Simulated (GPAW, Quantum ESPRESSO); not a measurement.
# O K-edge XANES of CSO (R3m), part 2 of 5

Aim: the O K edge of CSO (R3m) by two routes, a Lanczos recursion (XSpectra) and a sum over empty bands (GPAW), to see which features are robust.

Quantum ESPRESSO 7.5 and GPAW 26.7.0; core-hole supercells, plane-wave PAW LDA.

So far. Step 2 (Ground state of the crystal (Quantum ESPRESSO)): The mesh shows a gap of 4.78 eV, so the hole is first treated in a charged cell, without the excited electron. Step 3 (Spectrum without a core hole, O atom 2 (Quantum …): Main maxima below 24 eV (height): 0.4 eV (5.05), 3.6 eV (0.89), 5.1 eV (0.86), 12.4 eV (1.30), 15.0 eV (1.13) and 21.4 eV (0.85). A K edge sees empty p states on the absorber.

## 6. The atom with a core hole (Quantum ESPRESSO)

Level of this step: all-electron atom with a core hole and its PAW potential, LDA, scalar-relativistic (Quantum ESPRESSO).

The final state has one core electron fewer, so a PAW data set is made for an atom with that hole.

File O.lda-n-kjpaw-1sch.ld1.in:

```
&input
   title='O', zed=8., rel=1, iswitch=3, dft='PZ',
   config='1s1 2s2 2p5'
/
&inputp
   file_pseudopw='O.lda-n-kjpaw-1sch.UPF', author='',
   lpaw=.true.,
   pseudotype=3,
   lloc=-1,
   rcloc=1.1,
   which_augfun='PSQ',
   rmatch_augfun_nc=.true.,
   nlcc=.true.,
   new_core_ps=.true.,
   rcore=0.7,
   tm=.true.,
   zval=7,
   lgipaw_reconstruction=.true., use_paw_as_gipaw=.true.
/
4
2S  1  0  2.00  0.00  1.00  1.30  0.0
2S  1  0  0.00  1.00  1.00  1.30  0.0
2P  2  1  5.00  0.00  0.90  1.35  0.0
2P  2  1  0.00  0.05  0.90  1.35  0.0
```

Command:

```sh
> ld1.x < O.lda-n-kjpaw-1sch.ld1.in > O.lda-n-kjpaw-1sch.ld1.out
```

Output:

```text
     [... banner and references ...]
PAW data will be used for GIPAW calculation
     --------------------------- All-electron run ----------------------------

     O
     scalar relativistic calculation

     atomic number is  8.00
     dft =PZ   lsd =0 sic =0 latt =0  beta=0.20 tr2=1.0E-14
     Exchange-correlation= PZ
                           (   1   1   0   0   0   0   0)
     mesh =1095 r(mesh) =  99.04343 a.u. xmin = -7.00 dx = 0.01250
     1 Ry =  13.60569312 eV, c = 137.03599908

     n l     nl                  e(Ry)          e(Ha)          e(eV)
     1 0     1S 1( 1.00)       -41.9355       -20.9678      -570.5619
     2 0     2S 1( 2.00)        -1.9275        -0.9637       -26.2246
     2 1     2P 1( 5.00)        -0.8665        -0.4332       -11.7888

     final scf error:  4.0E-15 reached in  24 iterations

     Etot =    -110.050736 Ry,     -55.025368 Ha,   -1497.316544 eV

     Ekin =     109.503055 Ry,      54.751527 Ha,    1489.864957 eV
     Encl =    -270.735536 Ry,    -135.367768 Ha,   -3683.544616 eV
     Eh   =      63.959833 Ry,      31.979916 Ha,     870.217855 eV
     Exc  =     -12.778088 Ry,      -6.389044 Ha,    -173.854739 eV

     normalization and overlap integrals

     s(1S/1S) =  1.000000  <r> =   0.1934  <r2> =    0.0503  r(max) =   0.1266
     s(1S/2S) = -0.000240
     s(2S/2S) =  1.000000  <r> =   1.0741  <r2> =    1.4086  r(max) =   0.8151
     s(2P/2P) =  1.000000  <r> =   1.0981  <r2> =    1.6070  r(max) =   0.7104

     ------------------------ End of All-electron run ------------------------

     --------------------- Generating PAW atomic setup --------------------

      Generating local potential from pseudized AE potential:
      Matching radius rcloc =   1.1000

[...]
(   1   1   0   0   0   0   0)
     mesh =1095 r(mesh) =  99.04343 a.u. xmin = -7.00 dx = 0.01250
     1 Ry =  13.60569312 eV, c = 137.03599908

     n l     nl                  e(Ry)          e(Ha)          e(eV)
[...]
final scf error:  4.0E-15 reached in  24 iterations

     Etot =    -110.050736 Ry,     -55.025368 Ha,   -1497.316544 eV

     Ekin =     109.503055 Ry,      54.751527 Ha,    1489.864957 eV
     Encl =    -270.735536 Ry,    -135.367768 Ha,   -3683.544616 eV
     Eh   =      63.959833 Ry,      31.979916 Ha,     870.217855 eV
     Exc  =     -12.778088 Ry,      -6.389044 Ha,    -173.854739 eV

     normalization and overlap integrals

     s(1S/1S) =  1.000000  <r> =   0.1934  <r2> =    0.0503  r(max) =   0.1266
     s(1S/2S) = -0.000240
     s(2S/2S) =  1.000000  <r> =   1.0741  <r2> =    1.4086  r(max) =   0.8151
     s(2P/2P) =  1.000000  <r> =   1.0981  <r2> =    1.6070  r(max) =   0.7104

     ------------------------ End of All-electron run ------------------------

     ---------------------- Testing the pseudopotential ----------------------

     O
     scalar relativistic calculation

     atomic number is  8.00   valence charge is  7.00
     dft = SLA  PZ   NOGX NOGC   lsd =0 sic =0 latt =0  beta=0.20 tr2=1.0E-14
     mesh =1095 r(mesh) =  99.04343 xmin = -7.00 dx = 0.01250

     n l     nl             e AE (Ry)        e PS (Ry)    De AE-PS (Ry)
     1 0     2S   1( 2.00)       -1.92747       -1.92748        0.00000
     2 1     2P   1( 5.00)       -0.86646       -0.86647        0.00001

     eps = 5.7E-18  iter =  4

     Etot =    -110.050736 Ry,     -55.025368 Ha,   -1497.316544 eV
     Etotps =   -50.907907 Ry,     -25.453954 Ha,    -692.637362 eV

     Ekin =      48.297585 Ry,      24.148792 Ha,     657.122117 eV
     Encl =    -128.150435 Ry,     -64.075217 Ha,   -1743.575486 eV
     Ehrt =      41.723026 Ry,      20.861513 Ha,     567.670689 eV
     Ecxc =     -12.778083 Ry,      -6.389042 Ha,    -173.854681 eV
     (Ecc =      -0.066544 Ry,      -0.033272 Ha,      -0.905381 eV)

     ---------------------- End of pseudopotential test ----------------------
```

Wall time 0.61 s (1 MPI rank of Arm Neoverse V2, shared host); peak memory 0.12 GiB.

Removing the core electron and adding it to the valence shell costs the free atom 530.6 eV.

## 7. Supercell with FCH, O atom 2 (Quantum ESPRESSO)

The holes are 5.6 Å apart. The excited electron is left out and a uniform background balances the charge.

File scf.in:

```
&control
   calculation='scf', prefix='x', pseudo_dir='../pp', outdir='tmp', tprnfor=.true.
/
&system
   ibrav=0, nat=6, ntyp=4, nbnd=20
   ecutwfc=50, ecutrho=400
   occupations='fixed'
   tot_charge=1
/
&electrons
   conv_thr=6.0e-08, electron_maxstep=120
   mixing_beta=0.5
/
ATOMIC_SPECIES
S 1.0 S.lda-nl-kjpaw.UPF
O0 1.0 O.lda-n-kjpaw-1sch.UPF
O 1.0 O.lda-n-kjpaw.UPF
C 1.0 C.lda-n-kjpaw.UPF
CELL_PARAMETERS angstrom
  0.00000000 -3.80357090 -4.04703916
  3.29398903 -1.90178545 4.04703916
  -3.29398903 -1.90178545 4.04703916
ATOMIC_POSITIONS crystal
S    0.72949800 0.27050200 0.27050200
S    0.22949800 0.77050200 0.77050200
O0   0.50425350 0.49574650 0.49574650
O    0.00425350 0.99574650 0.99574650
C    0.60114850 0.39885150 0.39885150
C    0.10114850 0.89885150 0.89885150
K_POINTS automatic
4 4 4 0 0 0
```

Command:

```sh
> OMP_NUM_THREADS=1 mpirun --oversubscribe --bind-to none -np 4 pw.x -nk 4 -in scf.in > scf.out
```

Output:

```text
     [... banner and references ...]
[banner, memory and clock lines left out]
using ibrav=0 with symmetry is DISCOURAGED, use correct ibrav instead

     G-vector sticks info

     bravais-lattice index     =            0
     lattice parameter (alat)  =      10.4953  a.u.
     unit-cell volume          =    1026.5236 (a.u.)^3
     number of atoms/cell      =            6
     number of atomic types    =            4
     number of electrons       =        32.00
     number of Kohn-Sham states=           20
     kinetic-energy cutoff     =      50.0000  Ry
     charge density cutoff     =     400.0000  Ry
     scf convergence threshold =      6.0E-08
     mixing beta               =       0.5000
     number of iterations used =            8  plain     mixing
     Exchange-correlation= SLA  PZ   NOGX NOGC
                           (   1   1   0   0   0   0   0)

     celldm(1)=  10.495328  celldm(2)=   0.000000  celldm(3)=   0.000000
     celldm(4)=   0.000000  celldm(5)=   0.000000  celldm(6)=   0.000000

     crystal axes: (cart. coord. in units of alat)
               a(1) = (   0.000000  -0.684848  -0.728686 )
               a(2) = (   0.593096  -0.342424   0.728686 )
               a(3) = (  -0.593096  -0.342424   0.728686 )

     reciprocal axes: (cart. coord. in units 2 pi/alat)
               b(1) = (  0.000000 -0.973452 -0.457445 )
               b(2) = (  0.843034 -0.486726  0.457445 )
               b(3) = ( -0.843034 -0.486726  0.457445 )

     ../pp/S.lda-nl-kjpaw.UPF
     Pseudo is Projector augmented-wave + core cor, Zval =  6.0
     Shape of augmentation charge: PSQ
     Using radial grid of 1151 points,  4 beta functions with:
                l(1) =   0
[...]
k = 0.0000-0.4867 0.1144 (  6115 PWs)   bands (ev):

[...]
k = 0.6323-0.1217-0.2287 (  6110 PWs)   bands (ev):

[...]
k = 0.0000 0.2434-0.5718 (  6136 PWs)   bands (ev):

[...]
k =-0.2108 0.1217-0.4574 (  6139 PWs)   bands (ev):

[...]
k = 0.0000 0.0000-0.3431 (  6119 PWs)   bands (ev):

[...]
1.0155   1.0155   3.9826   3.9826

          k = 0.0000 0.9735-0.2287 (  6114 PWs)   bands (ev):

   -28.5811 -22.0045 -16.6239 -14.3867 -12.9494 -10.8029 -10.8029  -8.1253
    -7.1099  -5.5806  -5.5481  -5.5481  -4.0808  -4.0808  -1.3189  -1.3189
     1.0320   1.0320   3.9362   3.9362

     highest occupied, lowest unoccupied level (ev):    -1.2725    0.9406

!    total energy              =    -254.91894816 Ry
     total all-electron energy =     -2002.939248 Ry
     estimated scf accuracy    <       0.00000004 Ry

     The total energy is the sum of the following terms:
     one-electron contribution =    -101.07147269 Ry
     hartree contribution      =      60.47270709 Ry
     xc contribution           =     -34.39468270 Ry
     ewald contribution        =     -68.68994247 Ry
     one-center paw contrib.   =    -111.23555739 Ry

     convergence has been achieved in  11 iterations

     negative rho (up, down):  2.634E-03 0.000E+00

     Forces acting on atoms (cartesian axes, Ry/au):

     atom    1 type  1   force =     0.00000000    0.00000000    0.13014366
     atom    2 type  1   force =    -0.00000000   -0.00000000   -0.00472058
     atom    3 type  2   force =    -0.00000000   -0.00000000    0.13913397
     atom    4 type  3   force =     0.00000000    0.00000000   -0.03228903
     atom    5 type  4   force =    -0.00000000    0.00000000   -0.27782020
     atom    6 type  4   force =    -0.00000000   -0.00000000    0.04555218

     Total force =     0.341496     Total SCF correction =     0.000425

     XML data file, charge density, pseudopotentials, collected wavefunctions
```

The job ended after 9.8 s (4 MPI ranks; peak memory 0.15 GiB; 39 s of CPU time).

Energy with the hole: -27251.377 eV, cores included.

## 8. Spectrum with FCH, O atom 2 (Quantum ESPRESSO)

The Lanczos recursion gives the spectrum without computing empty bands; each polarisation needs a run of its own on the full k mesh. xe0 is set between filled and empty states, and states below it are cut. The file of filecore holds the core orbital, taken from the hole-free data set.

File xspectra.in:

```
&input_xspectra
   calculation='xanes_dipole', edge='K'
   prefix='x', outdir='tmp', xiabs=2, xe0=-0.1659
   xonly_plot=.false., x_save_file='xanes.sav'
   xniter=3000, xcheck_conv=20, xerror=0.005
   xcoordcrys=.false., xepsilon(1)=1, xepsilon(2)=0, xepsilon(3)=0
/
&plot
   xnepoint=413, xemin=-10, xemax=45, terminator=.true., cut_occ_states=.true.
   xgamma=0.4
/
&pseudos
   filecore='../O.wfc'
/
&cut_occ
   cut_desmooth=0.1, cut_stepl=0.05, cut_stepu=0.05, cut_ierror=1e-5
/
5 5 5 0 0 0
```

xspectra_1.in, as its differences from xspectra.in of step 8:

```diff
@@ -5,3 +5,3 @@
    xniter=3000, xcheck_conv=20, xerror=0.005
-   xcoordcrys=.false., xepsilon(1)=1, xepsilon(2)=0, xepsilon(3)=0
+   xcoordcrys=.false., xepsilon(1)=0, xepsilon(2)=0, xepsilon(3)=1
 /
```

Command:

```sh
> OMP_NUM_THREADS=1 mpirun --oversubscribe --bind-to none -np 4 xspectra.x -nk 4 -in xspectra.in > xspectra.out
```

Output:

```text
     [... banner and references ...]
Reading input_file

     calculation: xanes_dipole

     xepsilon  [cartesian coordinates]:   1.000000   0.000000   0.000000

     xonly_plot: FALSE
        => complete calculation: Lanczos + spectrum plot

     filecore (core-wavefunction file): ../O.wfc

     main plot parameters:
        cut_occ_states: TRUE
        gamma_mode:  constant
        -> using xgamma [eV]:  0.40
        xemin [eV]: -10.00
        xemax [eV]:  45.00
        xnepoint:  413
        xe0 [eV]:  -0.165900 (energy zero read in input file)

     WARNING: variable ef_r is obsolete

                      Reading SCF save directory: x.save

     tmp/x.save/

     Exchange-correlation= PZ
                           (   1   1   0   0   0   0   0)

     G-vector sticks info

     negative rho (up, down):  2.634E-03 0.000E+00

                           Getting the Fermi energy

     From SCF save directory:
        ehomo [eV]:   -1.2725 (highest occupied level)
        elumo [eV]:    0.9406 (lowest occupied level)
        ef    [eV]:   -1.2725

     -> ef (in eV) will be written in x_save_file

                           Energy zero of the spectrum

     -> ef will NOT be used as energy zero of the spectrum
       (because xe0 read in input file)

     G-vector sticks info

     bravais-lattice index     =            0
     lattice parameter (alat)  =      10.4953  a.u.
     unit-cell volume          =    1026.5236 (a.u.)^3
     number of atoms/cell      =            6
     number of atomic types    =            4
     number of electrons       =        32.00
     number of Kohn-Sham states=           20
     kinetic-energy cutoff     =      50.0000  Ry
     charge density cutoff     =     400.0000  Ry
     Exchange-correlation= PZ
                           (   1   1   0   0   0   0   0)

     celldm(1)=  10.495328  celldm(2)=   0.000000  celldm(3)=   0.000000
     celldm(4)=   0.000000  celldm(5)=   0.000000  celldm(6)=   0.000000

     crystal axes: (cart. coord. in units of alat)
               a(1) = (   0.000000  -0.684848  -0.728686 )
               a(2) = (   0.593096  -0.342424   0.728686 )
               a(3) = (  -0.593096  -0.342424   0.728686 )

     reciprocal axes: (cart. coord. in units 2 pi/alat)
               b(1) = (  0.000000 -0.973452 -0.457445 )
               b(2) = (  0.843034 -0.486726  0.457445 )
               b(3) = ( -0.843034 -0.486726  0.457445 )

     ../pp/S.lda-nl-kjpaw.UPF
     Pseudo is Projector augmented-wave + core cor, Zval =  6.0
     Shape of augmentation charge: PSQ
     Using radial grid of 1151 points,  4 beta functions with:
                l(1) =   0
                l(2) =   0
                l(3) =   1
                l(4) =   1
     Q(r) pseudized with 0 coefficients

     ../pp/O.lda-n-kjpaw-1sch.UPF
     Pseudo is Projector augmented-wave + core cor, Zval =  7.0
     Shape of augmentation charge: PSQ
     Using radial grid of 1095 points,  4 beta functions with:
                l(1) =   0
[...]
Q(r) pseudized with 0 coefficients

     ../pp/O.lda-n-kjpaw.UPF
     Pseudo is Projector augmented-wave + core cor, Zval =  6.0
     Shape of augmentation charge: PSQ
     Using radial grid of 1095 points,  4 beta functions with:
[...]
Q(r) pseudized with 0 coefficients

     ../pp/C.lda-n-kjpaw.UPF
     Pseudo is Projector augmented-wave + core cor, Zval =  4.0
     Shape of augmentation charge: PSQ
     Using radial grid of 1073 points,  4 beta functions with:
[...]
l(2) =   0
                l(3) =   1
                l(4) =   1
     Q(r) pseudized with 0 coefficients

     atomic species   valence    mass     pseudopotential
     S                 6.00     1.00000     S ( 1.00)
     O0                7.00     1.00000     O ( 1.00)
     O                 6.00     1.00000     O ( 1.00)
     C                 4.00     1.00000     C ( 1.00)

      6 Sym. Ops. (no inversion) found

   Cartesian axes

[...]
4        O      tau(   4) = (  -0.0000000  -0.6848483   1.4480730  )
         5        C      tau(   5) = (   0.0000000  -0.6848483   0.1432265  )
         6        C      tau(   6) = (   0.0000000  -0.6848483   1.2362550  )

     number of k points=   125

     Number of k-points >= 100: set verbosity='high' to print them.

     Dense  grid:   138685 G-vectors     FFT dimensions: (  72,  72,  72)

     Smooth grid:    49019 G-vectors     FFT dimensions: (  48,  48,  48)

     The potential is recalculated from file :
     tmp/x.save/charge-density

     negative rho (up, down):  2.634E-03 0.000E+00
     Starting wfcs are   24 atomic wfcs
     Checking if some PAW data can be deallocated...

               Reading core wavefunction file for the absorbing atom

     ../O.wfc successfully read

                              Attributing the PAW radii
                     for the absorbing atom [units: Bohr radius]

        PAW proj 1: r_paw(l= 0)= 1.95  (1.5*r_cut)
        PAW proj 2: r_paw(l= 0)= 1.95  (1.5*r_cut)
        PAW proj 3: r_paw(l= 1)= 2.03  (1.5*r_cut)
        PAW proj 4: r_paw(l= 1)= 2.03  (1.5*r_cut)

        NB: The calculation will not necessary use all these r_paw values.
            - For a edge in the electric-dipole approximation,
              only the r_paw(l=1) values are used.
            - For a K edge in the electric-quadrupole approximation,
              only the r_paw(l=2) values are used.

            - For a L2 or L3 edge in the electric-quadrupole approximation,

              all projectors (s, p and d) are used.

     init_gipaw_1: projectors nearly linearly dependent:
     ntyp =  4, l/n1/n2 =  1 2 1  0.99384611

                          Starting XANES calculation
                     in the electric dipole approximation

     Method of calculation based on the Lanczos recursion algorithm
        - STEP 1: Construction of a kpoint-dependent Lanczos basis,
          in which the Hamiltonian is tridiagonal (each 'iter'
          corresponds to the calculation of one more Lanczos vector)
        - STEP 2: Calculation of the cross-section as a continued fraction
          averaged over the k-points.

     ... Begin STEP 1 ...

        Radial transition matrix element(s) used in the calculation of the
        initial vector of the Lanczos basis (|tilde{phi}_abs> normalized)
        | For PAW proj. (l=1) #1: radial matrix element =   0.161351071
        | For PAW proj. (l=1) #2: radial matrix element =   0.207521030

NB: the    32 k-point are not all listed below because npool=  4
        |-------------------------------------------------------------
        ! k-point #     1:  ( 0.0000, -0.0000,  0.0000),  0.0160,   1
        |-------------------------------------------------------------
 okvan= T
        |   Norm of the initial Lanczos vector: 0.11106459E+00
        |   Estimated error at iter     20:   0.98937747
        |   Estimated error at iter     40:   0.45254855
        |   Estimated error at iter     60:   0.28487125
        |   Estimated error at iter     80:   0.17095241
        |   Estimated error at iter    100:   0.17485924
[...]
!   => CONVERGED at iter    340 with error=  0.00164747
        |-------------------------------------------------------------
        ! k-point #     2:  (-0.1686, -0.0973,  0.0915),  0.0160,   1
        |-------------------------------------------------------------
 okvan= T
        |   Norm of the initial Lanczos vector: 0.11105643E+00
[...]
!   => CONVERGED at iter    440 with error=  0.00387832
        |-------------------------------------------------------------
     [... 29 further k-points ...]
        ! k-point #    32:  ( 0.0000, -0.3894,  0.0915),  0.0160,   1
        |-------------------------------------------------------------
 okvan= T
        |   Norm of the initial Lanczos vector: 0.11106117E+00
[...]
|   Estimated error at iter    340:   0.00936838
        |   Estimated error at iter    360:   0.00931507
        |   Estimated error at iter    380:   0.01069123
        !   => CONVERGED at iter    400 with error=  0.00212189

     Results of STEP 1 successfully written in x_save_file
     x_save_file name:
     ->  xanes.sav
     x_save_file version:  2

     ... End STEP 1 ...

     ... Begin STEP 2 ...

     The spectrum is calculated using the following parameters:
        xe0 [eV]:   -0.1659
        the occupied states are elimintate from the spectrum
        xemin [eV]: -10.00
        xemax [eV]:  45.00
        xnepoint:  413
        constant broadening parameter [eV]:    0.400
        Core level energy [eV]:  -543.1
         (from electron binding energy of neutral atoms in X-ray data booklet)

     Cross-section successfully written in xanes.dat

     ... End STEP 2 ...

                                END JOB XSpectra
```

It took 92 s on 4 MPI ranks; peak memory 0.12 GiB.

The O K spectrum, O atom 2, full core hole (charged cell) (energy from the lowest empty level; intensity scaled to a mean of 1 over the first 20 eV; the points at xe0, where the cut of filled states can leave a spike, are interpolated; polarised curves are means over the symmetry-equivalent atoms):

| E (eV) | isotropic | ε ⊥ c | ε ∥ c |
| --- | --- | --- | --- |
| -2.00 | 0.22 | 0.29 | 0.06 |
| -1.25 | 0.56 | 0.80 | 0.08 |
| -0.50 | 1.84 | 2.71 | 0.11 |
| 0.25 | 4.27 | 6.33 | 0.16 |
| 1.00 | 0.92 | 1.22 | 0.30 |
| 1.75 | 0.58 | 0.45 | 0.83 |
| 2.50 | 1.28 | 0.28 | 3.28 |
| 3.25 | 1.08 | 0.23 | 2.80 |
| 4.00 | 0.49 | 0.17 | 1.14 |
| 4.75 | 0.45 | 0.20 | 0.95 |
| 5.50 | 0.60 | 0.33 | 1.12 |
| 6.25 | 0.65 | 0.50 | 0.93 |
| 7.00 | 0.88 | 0.73 | 1.17 |
| 7.75 | 0.90 | 0.44 | 1.81 |
| 8.50 | 0.68 | 0.35 | 1.35 |
| 9.25 | 1.00 | 0.62 | 1.78 |
| 10.00 | 1.02 | 0.72 | 1.63 |
| 10.75 | 0.90 | 0.66 | 1.37 |
| 11.50 | 1.08 | 0.73 | 1.78 |
| 12.25 | 1.10 | 0.83 | 1.65 |
| 13.00 | 1.46 | 1.13 | 2.12 |
| 13.75 | 1.31 | 0.94 | 2.06 |
| 14.50 | 1.10 | 0.80 | 1.69 |
| 15.25 | 0.92 | 0.67 | 1.44 |
| 16.00 | 1.00 | 0.68 | 1.65 |
| 16.75 | 1.11 | 0.85 | 1.63 |
| 17.50 | 0.97 | 0.75 | 1.40 |
| 18.25 | 0.84 | 0.61 | 1.30 |
| 19.00 | 0.70 | 0.50 | 1.12 |
| 19.75 | 0.77 | 0.56 | 1.20 |
| 20.50 | 0.77 | 0.65 | 1.01 |
| 21.25 | 0.73 | 0.67 | 0.86 |
| 22.00 | 0.88 | 0.79 | 1.06 |
| 22.75 | 0.90 | 0.73 | 1.25 |
| 23.50 | 0.83 | 0.74 | 1.00 |
| 24.25 | 0.82 | 0.74 | 0.98 |
| 25.00 | 0.76 | 0.75 | 0.77 |
| 25.75 | 0.76 | 0.79 | 0.70 |
| 26.50 | 0.82 | 0.83 | 0.80 |
| 27.25 | 0.71 | 0.63 | 0.87 |
| 28.00 | 0.84 | 0.83 | 0.88 |
| 28.75 | 0.88 | 0.84 | 0.95 |
| 29.50 | 1.02 | 0.90 | 1.27 |
| 30.25 | 0.91 | 0.81 | 1.11 |
| 31.00 | 0.64 | 0.63 | 0.67 |
| 31.75 | 0.60 | 0.62 | 0.57 |

Main maxima below 24 eV (height): 0.1 eV (5.16), 2.8 eV (1.50), 7.8 eV (0.92), 9.6 eV (1.15), 13.2 eV (1.48) and 16.7 eV (1.12). 

The hole costs E(hole) − E(ground) = 535.80 eV, and the lowest empty level of the hole cell lies at 0.94 eV, which puts the zero at 536.74 eV. One term is added: -8.83 eV, since the hole is spin-paired here and a spin-polarised one costs that much less in the free atom (computed apart). The photon energy is then 527.91 eV. The functional and the charged cell's background leave an error in such absolute values: in the free atom LDA prices this hole 4.1 eV below PBE (computed apart), and PBE is itself good to a few eV.

[end of part 2 of 5]

[Banner, clock and machine lines of the logs are left out without a mark of their own.]

[Logs are printed without paths, hosts, clocks, repeated set-up lines and the standing remarks that a program may print on its own settings, such as how far it seeks lower states.]

[Hosts, paths, dates, database ids (printed as entryN), source tags and the programs' standing remarks are cut or masked in the printed files.]

[Lists of maxima count a maximum above −3 eV only where it reaches 4 % of the highest in the window and stands out from its surroundings by 2 % of it (1.5 % where it reaches 55 %); shoulders and weaker maxima are passed over, and of the rest the first, up to two pre-edge ones and the few strongest are named.]
